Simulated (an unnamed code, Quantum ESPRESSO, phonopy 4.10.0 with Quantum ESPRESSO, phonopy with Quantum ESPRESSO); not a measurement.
# SnO2 (P-6m2): what a setting does to phonons from forces, part 3 of 3

Aim: how the phonons of SnO2 (P-6m2) from displaced cells move with one setting.

Quantum ESPRESSO 7.5; DFT LDA, plane waves, GBRV ultrasoft pseudopotentials (first level; the others are named where they enter).

So far, highest optical zone-centre mode (no LO-TO term) (cm⁻¹): step 5 (force constants by phonopy, shift 0.02 Å) 646; step 7 (displacement 0.001 Å) 646; step 10 (displacement 0.005 Å) 647; step 13 (displacement 0.05 Å) 646; step 16 (displacement 0.1 Å) 646.

**19. From forces to phonons, shift 0.2 Å**

The input, phonons.py:

```python
import numpy as np
import phonopy

ph = phonopy.load('phonopy_disp.yaml', produce_fc=False, is_nac=False)
f = np.load('forces.npy')
ph.forces = f - f.mean(axis=1, keepdims=True)
ph.produce_force_constants()
ph.symmetrize_force_constants()
ph.run_qpoints([[0, 0, 0]])
print('THz', np.round(ph.qpoints.frequencies[0], 3))
ph.set_irreps([0, 0, 0], degeneracy_tolerance=0.05)
ph.show_irreps()
```

Run with:

```bash
$ python phonons.py
```

What it wrote:

```text
THz [-0.     0.     0.     3.671  3.671 10.935 10.935 15.935 19.354]

-------------------------------
  Irreducible representations
-------------------------------
q-point: [0. 0. 0.]
Point group: -6m2
Point group at q-point: -6m2

Original rotation matrices:

     1         2         3         4         5         6
 --------  --------  --------  --------  --------  --------
  1  0  0  -1  1  0   0 -1  0   1  0  0  -1  1  0   0 -1  0
  0  1  0  -1  0  0   1 -1  0   0  1  0  -1  0  0   1 -1  0
  0  0  1   0  0 -1   0  0  1   0  0 -1   0  0  1   0  0 -1

     7         8         9        10        11        12
 --------  --------  --------  --------  --------  --------
[...]
Transformation matrix:

 1.000  0.000  0.000
 0.000  1.000  0.000
 0.000  0.000  1.000

Rotation matrices after transformation matrix:

     E        S3        C3        sgh       C3        S3
 --------  --------  --------  --------  --------  --------
[...]
C'2       sgv       C'2       sgv       C'2       sgv
 --------  --------  --------  --------  --------  --------
[...]
-1  0  0   1 -1  0   0  1  0  -1  0  0   1 -1  0   0  1  0
  0  0 -1   0  0  1   0  0 -1   0  0  1   0  0 -1   0  0  1

Character table:

  1 (  -0.000): Not found. Try adjusting tolerance value in IRREPS.
    ( 3,   0.0) ( 2, 180.0) ( 0,   0.0) ( 1,   0.0) ( 0,   0.0) ( 2, 180.0)
    ( 1, 180.0) ( 1,   0.0) ( 1, 180.0) ( 1,   0.0) ( 1, 180.0) ( 1,   0.0)

  4 (   3.671): E''
    ( 2,   0.0) ( 1,   0.0) ( 1, 180.0) ( 2, 180.0) ( 1, 180.0) ( 1,   0.0)
[...]
6 (  10.935): E'
[...]
8 (  15.935): A2''
[...]
9 (  19.354): A1'
    ( 1,   0.0) ( 1,   0.0) ( 1,   0.0) ( 1,   0.0) ( 1,   0.0) ( 1,   0.0)
    ( 1,   0.0) ( 1,   0.0) ( 1,   0.0) ( 1,   0.0) ( 1,   0.0) ( 1,   0.0)
```

The highest optical mode goes from 646.4 cm⁻¹ in the first run to 645.6 cm⁻¹ in the same cell.

**20. The two compared: Quantum ESPRESSO LDA GBRV ultrasoft 45 (own cell), shift 0.02 A and Quantum ESPRESSO LDA GBRV ultrasoft 45, shift 0.2 A**

Modes are paired by rank here, not by symmetry.

Numbers from this step:

```
root-mean-square difference : 25.94 cm⁻¹
largest difference          : 44.23 cm⁻¹
```

Mode numbers are those of the first run; the acoustic modes at Γ are left out. Frequencies side by side, by row:

```
q (reciprocal lattice)  mode  Quantum ESPRESSO LDA GBRV ultrasoft 45 (own cell), shift 0.02 A (cm⁻¹)  Quantum ESPRESSO LDA GBRV ultrasoft 45, shift 0.2 A (cm⁻¹)
                 0 0 0     4                                                                   78.21                                                       122.4
                 0 0 0     5                                                                   78.21                                                       122.4
                 0 0 0     6                                                                   358.1                                                       364.7
                 0 0 0     7                                                                   358.1                                                       364.7
                 0 0 0     8                                                                   537.5                                                       531.5
                 0 0 0     9                                                                   646.4                                                       645.6
```

The largest difference on the solved modes is 44.2 cm⁻¹, 6.8 % of the first level's highest frequency, between 78 and 122 cm⁻¹ as paired by rank.

**21. The ladder**

Results are set side by side.

Optical modes at the zone centre, no LO-TO term. Levels:

```
                                                          level  volume (Å³/atom)  highest (cm⁻¹)  median (cm⁻¹)  lowest optical (cm⁻¹)  imaginary modes
Quantum ESPRESSO LDA GBRV ultrasoft 45 (own cell), shift 0.02 A             53.44           646.4          358.1                   78.2                0
          Quantum ESPRESSO LDA GBRV ultrasoft 45, shift 0.001 A             53.44           645.8          357.9                   77.5                0
          Quantum ESPRESSO LDA GBRV ultrasoft 45, shift 0.005 A             53.44           646.5            358                   77.5                0
           Quantum ESPRESSO LDA GBRV ultrasoft 45, shift 0.05 A             53.44           646.4          358.4                   81.1                0
            Quantum ESPRESSO LDA GBRV ultrasoft 45, shift 0.1 A             53.44           646.3          359.7                     91                0
            Quantum ESPRESSO LDA GBRV ultrasoft 45, shift 0.2 A             53.44           645.6          364.7                  122.4                0
```

The highest mode spans 645.6 to 646.5 cm⁻¹ over the rows.

**22. What came out**

| Item | Value |
| --- | --- |
| space group after relaxation | P-6m2 |
| highest and lowest optical mode, Quantum ESPRESSO LDA GBRV ultrasoft 45 (own cell), shift 0.02 A | 646 and 78 cm⁻¹ |
| highest and lowest optical mode, Quantum ESPRESSO LDA GBRV ultrasoft 45, shift 0.001 A | 646 and 78 cm⁻¹ |
| highest and lowest optical mode, Quantum ESPRESSO LDA GBRV ultrasoft 45, shift 0.005 A | 646 and 78 cm⁻¹ |
| highest and lowest optical mode, Quantum ESPRESSO LDA GBRV ultrasoft 45, shift 0.05 A | 646 and 81 cm⁻¹ |
| highest and lowest optical mode, Quantum ESPRESSO LDA GBRV ultrasoft 45, shift 0.1 A | 646 and 91 cm⁻¹ |
| highest and lowest optical mode, Quantum ESPRESSO LDA GBRV ultrasoft 45, shift 0.2 A | 646 and 122 cm⁻¹ |
| highest optical zone-centre mode (no LO-TO term) (first level) | 646.4 cm⁻¹ |

**Reading.** Of the settings tried, shift 0.001 Å, shift 0.005 Å and shift 0.05 Å hold all modes within 6 cm⁻¹ of the first run, whose highest mode lies at 646 cm⁻¹. With Quantum ESPRESSO LDA the optical modes of SnO2 at the zone centre run from 78 to 646 cm⁻¹, so it is stable at Γ. The rows at large shifts hold anharmonic terms. No row of the table has an imaginary mode at the zone centre; other wavevectors were not solved. Against the first run, shift 0.005 Å comes nearest (1.5 cm⁻¹ at most) and shift 0.2 Å is farthest (44.2 cm⁻¹). The first run is the reference of this series, not a converged limit; all members share its relaxed cell. Only the limit of small shifts gives harmonic frequencies; anharmonic terms grow as the square of the shift, soonest in soft modes. Linewidths and thermal expansion are left out. The sheet is repeated along c with vacuum between and no cut of the Coulomb interaction. The functional closes or nearly closes the gap here, so the crystal was run with smearing as for a metal, whatever it is in nature. The unnamed code's run uses PAW files made for PBE under another functional. The sheet was typed on a prototype.

Simulated data, not a measurement (program: phonopy 4.10.0 with Quantum ESPRESSO).

Measured cost of this study's runs, whether or not they are used above (LDA, SnO2, 3 atoms), all on 4 threads of Intel Xeon at 2.70GHz, shared host:

| program | run | k-mesh | cutoff | supercell | runs | wall time |
| --- | --- | --- | --- | --- | --- | --- |
| unnamed code | SCF | 6×6×1 | 420 eV | – | 1 | 1.2 s |

[Host names and launcher messages were left out of these logs when they were recorded.]

[Logs are printed without paths, hosts, clocks, repeated set-up lines and the standing remarks that a program may print on its own settings, such as how far it seeks lower states.]

[Hosts, paths, dates, database ids (printed as entryN), source tags and the programs' standing remarks are cut or masked in the printed files.]
